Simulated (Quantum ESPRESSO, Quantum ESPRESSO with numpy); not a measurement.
# Strain and the band edges of KScS2 (invented, CuAu-ordered zincblende type), part 2 of 2

Wanted: volume and shear deformation potentials of KScS2 (invented, CuAu-ordered zincblende type), with elastic constants from the same runs. The cell was relaxed beforehand at this level; its volume lies 14.7 % under that of the starting entry.

Quantum ESPRESSO 7.5; DFT PBE, scalar-relativistic, plane waves, GBRV ultrasoft pseudopotentials.

So far. Step 2 (Ground state): At this level the gap is 2.63 eV on the k-mesh of the self-consistent run, which can miss the band edges. Step 3 (Curvature at the band edges): The refined gap is 2.633 eV, within a few meV of the value on the ground-state mesh.

### 14. Ground state of the strained cell: along z, -1 %

The opposite sign, so that central differences cancel the even orders.

The cell differs from the one that the last finished run ended in (c 7.301 → 7.157 Å).

relax.in reads:

```
 &control
    calculation='relax',
    prefix='x',
    outdir='./tmp',
    pseudo_dir='./pseudo',
    tprnfor=.true.,
    tstress=.true.,
    forc_conv_thr=1.5d-04,
    etot_conv_thr=1.0d-06,
    nstep=40,
 /
 &system
    ibrav=0,
    nat=4,
    ntyp=3,
    ecutwfc=40.0,
    ecutrho=240.0,
    occupations='fixed',
    nbnd=18,
 /
 &electrons
    conv_thr=1.0d-10,
    mixing_beta=0.7,
    electron_maxstep=100,
 /
 &ions
 /
ATOMIC_SPECIES
 K      39.0983  K.upf
 Sc     44.9559  Sc.upf
 S      32.0600  S.upf
CELL_PARAMETERS angstrom
     4.133675339    0.000000000    0.000000000
     0.000000000    4.133675339    0.000000000
     0.000000000    0.000000000    7.156790054
ATOMIC_POSITIONS crystal
 K      0.000000000   0.000000000   0.000000000
 Sc     0.500000000   0.500000000   0.500000000
 S      0.000000000   0.500000000   0.313991545
 S      0.500000000   0.000000000   0.686008455
K_POINTS automatic
 4 4 2 0 0 0
```

Run with:

```sh
OMP_NUM_THREADS=1 mpirun -n 4 pw.x -nk 4 -in relax.in > relax.out
```

It took 37 s on 4 MPI ranks of Arm Neoverse V2, shared host; peak memory 0.15 GiB; 2.5 min of CPU time.

### 15. Strained cell: along z, -1 %

bands.in reads:

```
 &control
  verbosity = 'high'
    calculation='bands',
    prefix='x',
    outdir='./tmp',
    pseudo_dir='./pseudo',
 /
 &system
  nbnd = 24
    ibrav=0,
    nat=4,
    ntyp=3,
    ecutwfc=40.0,
    ecutrho=240.0,
    occupations='fixed',
 /
 &electrons
  diago_full_acc = .true.
  diago_thr_init = 1.0d-9
    conv_thr=1.0d-10,
    mixing_beta=0.7,
    electron_maxstep=100,
 /
 ATOMIC_SPECIES
 K      39.0983  K.upf
 Sc     44.9559  Sc.upf
 S      32.0600  S.upf
CELL_PARAMETERS angstrom
     4.133675339    0.000000000    0.000000000
     0.000000000    4.133675339    0.000000000
     0.000000000    0.000000000    7.156790054
ATOMIC_POSITIONS crystal
 K      0.000000000   0.000000000   0.000000000
 Sc     0.500000000   0.500000000   0.500000000
 S      0.000000000   0.500000000   0.313345652
 S      0.500000000   0.000000000   0.686654348
K_POINTS crystal
 3
   0.500000000  0.500000000  0.500000000 1
   0.000000000  0.000000000  0.500000000 1
   0.000000000  0.000000000  0.000000000 1
```

Run with:

```sh
OMP_NUM_THREADS=1 mpirun -n 4 pw.x -nk 4 -in bands.in > bands.out
```

The job ended after 2.5 s (4 MPI ranks; peak memory 0.15 GiB; 9.5 s of CPU time).

From the highest filled level of the list; bands 1 to 16 are filled. Levels at the listed points:

```
 k1   k2   k3  band 14 (eV)  band 15 (eV)  band 16 (eV)  band 17 (eV)  band 18 (eV)  band 19 (eV)
0.5  0.5  0.5       -0.6183       -0.6183       -0.4414         2.646         2.646         3.434
  0    0  0.5        -1.297       -0.0198       -0.0198         3.135         3.405         3.741
  0    0    0        -1.182             0             0         3.264         3.403         3.466
```

### 16. Deformation potentials

Levels of different cells share no zero. Differences between bands need none; single edges are taken against the potential at the nuclei and a deep semicore band.

This step: DFT PBE, scalar-relativistic, plane waves, GBRV ultrasoft pseudopotentials (Quantum ESPRESSO with numpy post-processing).

This step gave:

- modulus for uniform scaling (Voigt): 32.4 GPa
- conduction volume potential: 2.172 eV, from the deepest semicore band
- valence volume potential: 2.73 eV, from the deepest semicore band
- longitudinal constants: 50.8, 50.8, 55.7 GPa, along x, y and z of the run's Cartesian frame, ions relaxed
- effective acoustic potentials: 2.26, 3.94 eV, electrons and holes, as the scattering model takes them: the volume part, with a shear part where a uniaxial potential or b and d were obtained; below cubic symmetry the r.m.s. over the strain directions that were run, each counted once
- bulk modulus: 31.4 GPa
- volume deformation potential of the gap: -0.557 eV, dE_gap/dlnV
- pressure coefficient of the gap: 11.5 meV/GPa

Central differences at +-0.01; hydro per unit volume strain; mean over a degenerate set; potential at the nuclei: smooth potential under a Gaussian of 0.2 Å, mean over atoms; neither reference gives absolute potentials. Deformation, by row:

| strain | band | point | kx (Å⁻¹) | ky (Å⁻¹) | kz (Å⁻¹) | dE/d(strain), from the electrostatic potential at the nuclei (eV) | the same from the deepest semicore band (eV) | lowest branch less the mean (eV) | highest branch less the mean (eV) |
| --- | --- | --- | --- | --- | --- | --- | --- | --- | --- |
| hydro | conduction | A | -0.76 | -0.76 | -0.435 | 1.541 | 2.172 | 0 | 0 |
| hydro | conduction | Z | 0 | 0 | -0.435 | 1.023 | 1.654 | - | - |
| hydro | valence | Γ | 0 | 0 | 0 | 2.098 | 2.73 | 0 | 0 |
| xx | conduction | A | -0.76 | -0.76 | -0.435 | 0.793 | 2.002 | -0.528 | 0.528 |
| xx | conduction | Z | 0 | 0 | -0.435 | 0.571 | 1.78 | - | - |
| xx | valence | Γ | 0 | 0 | 0 | 0.991 | 2.199 | -3.536 | 3.536 |
| zz | conduction | A | -0.76 | -0.76 | -0.435 | 3.035 | 2.443 | 0 | 0 |
| zz | conduction | Z | 0 | 0 | -0.435 | 1.985 | 1.393 | - | - |
| zz | valence | Γ | 0 | 0 | 0 | 4.296 | 3.704 | 0 | 0 |

One per cent more volume, by uniform scaling, moves the gap of 2.63 eV by -6 meV.

### 17. Results

```yaml
modulus_for_uniform_scaling_voigt: 32.4 GPa
conduction_volume_potential: 2.172 eV, from the deepest semicore band
valence_volume_potential: 2.73 eV, from the deepest semicore band
longitudinal_constants: 50.8, 50.8, 55.7 GPa, along x, y and z of the run's Cartesian frame, ions relaxed
effective_acoustic_potentials: 2.26, 3.94 eV, electrons and holes, as the scattering model takes them: the volume part, with a shear part where a uniaxial potential or b and d were obtained; below cubic symmetry the r.m.s. over the strain directions that were run, each counted once
bulk_modulus: 31.4 GPa
volume_deformation_potential_of_the_gap: -0.557 eV, dE_gap/dlnV
pressure_coefficient_of_the_gap: 11.5 meV/GPa
```

The gap changes by -0.56 eV per unit of uniform volume strain, and by 12 meV per GPa of hydrostatic pressure. Uniform shrinking of the cell opens the gap. Pressure strains the axes unevenly, so the pressure coefficient follows from the strain along each axis and is not the volume potential over the bulk modulus. Differences between bands need no reference. Shifts of a single edge depend on the reference, and neither one used here is absolute. The structure was built on a prototype and is not known to exist; its stability against other structures was not tested. Below cubic symmetry pressure strains the axes unequally, so the pressure coefficient is built from the potentials along the axes and differs from −a/B.

[Launcher and loader lines and one remark on files are left out of these logs.]

[Logs are printed without paths, hosts, clocks, repeated set-up lines and the standing remarks that a program may print on its own settings, such as how far it seeks lower states.]

[Hosts, paths, dates, database ids (printed as entryN), source tags and the programs' standing remarks are cut or masked in the printed files.]
